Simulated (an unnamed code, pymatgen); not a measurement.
## CuGe: Debye–Waller damping

Space group Pm-3m (no. 221), a = 3.0716 Å.

```
site  atom    x    y    z
  1b    Ge  1/2  1/2  1/2
  1a    Cu    0    0    0
```

A made-up structure: cell and coordinates come from a PBEsol relaxation of a made-up starting structure.

Calculated with pymatgen: kinematic powder X-ray diffraction, neutral independent atoms without anomalous dispersion, Lorentz-polarisation factor of an unpolarised beam without monochromator.

Radiation: Cu Kα1 X-rays, λ = 1.54056 Å; all lines, those present in all columns. Columns: (0) no thermal factor; (1) isotropic B of 0.71 Å² (Ge) and 0.73 Å² (Cu); (2) isotropic B of 1.42 Å² (Ge) and 1.46 Å² (Cu); (3) larger B, to be found. The cell is held.

```csv
2θ (°),hkl,s² (Å⁻²),I (0),I (1),I (2),I (3)
29.05,100,0.0265,0.2,0.2,0.2,0.3
41.54,110,0.0530,100.0,100.0,100.0,100.0
51.49,111,0.0795,0.1,0.1,0.1,0.1
60.20,200,0.1060,15.9,14.7,13.6,11.7
68.21,210,0.1325,0.2,0.2,0.2,0.1
75.80,211,0.1590,31.1,26.7,22.9,16.9
90.35,220,0.2120,10.0,8.0,6.3,4.0
97.58,221+300,0.2385,0.2,0.1,0.1,0.1
104.94,310,0.2650,16.4,12.1,8.9,4.8
112.55,311,0.2915,0.1,0.1,0.1,0.0
120.61,222,0.3180,5.5,3.8,2.6,1.2
129.42,320,0.3445,0.1,0.1,0.1,0.0
139.53,321,0.3710,43.6,27.6,17.5,7.0
```

**Question.** What mean B follows from the first and last columns?

ln(I/I₀) falls as −2B s², with s = sin θ/λ. The slope over the lines that keep I > 1.5 is -5.76 Å², so B ≈ 2.88 Å². The last column used isotropic B of 2.84 Å² (Ge) and 2.92 Å² (Cu); the stronger scatterers weigh most. In terms of ⟨u²⟩ = B/8π², that is 0.0365 Å².

Wall times in the study that this comes from, which may hold more runs than are used here (CuGe), all on 4 threads of Arm Neoverse V1, shared host:

| program | run | level | atoms | k-mesh | cutoff | runs | wall time |
| --- | --- | --- | --- | --- | --- | --- | --- |
| pymatgen | X-ray powder pattern | – | – | – | – | 4 | 1.5 s each |
| unnamed code | cell relaxation | PBEsol, spin-polarised | 2 | 8×8×8 | 420 eV | 1 | 4.1 s |

[Logs are printed without paths, hosts, clocks, repeated set-up lines and the standing remarks that a program may print on its own settings, such as how far it seeks lower states.]

[A formula made up here can match a known compound.]
